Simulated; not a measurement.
Rows from a G0W0 calculation on WS2/WSe2 (heterobilayer) (G0W0 on PBE, plane waves, PAW; 9×9×1 mesh, 303 empty bands, screening to 50 eV), in eV. Spin-orbit coupling is left out.

```csv
row,k,band,start,Σx,Σc at the solution,Vxc
A,Γ,v1,-5.050,-19.101,0.891,-18.327
B,Γ,v2,-5.859,-18.175,1.211,-16.942
C,Γ,c1,-2.900,-13.646,-3.768,-18.235
D,"(0.333, 0.333, 0.000)",v1,-5.082,-18.363,0.736,-17.680
E,"(0.333, 0.333, 0.000)",c1,-4.035,-15.780,-3.188,-19.704
F,"(0.333, 0.333, 0.000)",c2,-3.114,-15.752,-3.500,-19.970
```

Work out each quasiparticle level and how far it moved.

The quasiparticle equation reads E = start + Σx + Σc(E) − Vxc.

| row | E (eV) | shift (eV) |
| --- | --- | --- |
| A | -4.932 | +0.117 |
| B | -5.880 | −0.022 |
| C | -2.079 | +0.821 |
| D | -5.029 | +0.053 |
| E | -3.299 | +0.736 |
| F | -2.396 | +0.718 |

The gap over the computed points goes from 1.01 eV to 1.63 eV.

Limits: not at the basis limit; coarse mesh for a sheet; no spin-orbit coupling.

Cost of the run (G0W0, PBE, WSeS, 6 atoms, k-mesh 9×9×1, cutoff 420 eV, 303 empty bands, screening cutoff 50 eV, contour deformation): 81 s of wall time on 1 × NVIDIA H100 80GB HBM3 (shared by up to 6 runs) with 3 threads of AMD EPYC 7R13 (Zen 3), shared host.

[Paths, hosts, dates, memory and timing lines, banners, echoed tables and standing remarks are left out of the program output.]

[Logs are printed without paths, hosts, clocks, repeated set-up lines and the standing remarks that a program may print on its own settings, such as how far it seeks lower states.]

[Runs of the session that timed out or met a known fault of the program may be left out.]

[Cells called generated may have been cut or substituted from an entry of the Crystallography Open Database or the Materials Project.]

[Hosts, paths, dates, database ids (printed as entryN), source tags and the programs' standing remarks are cut or masked in the printed files.]
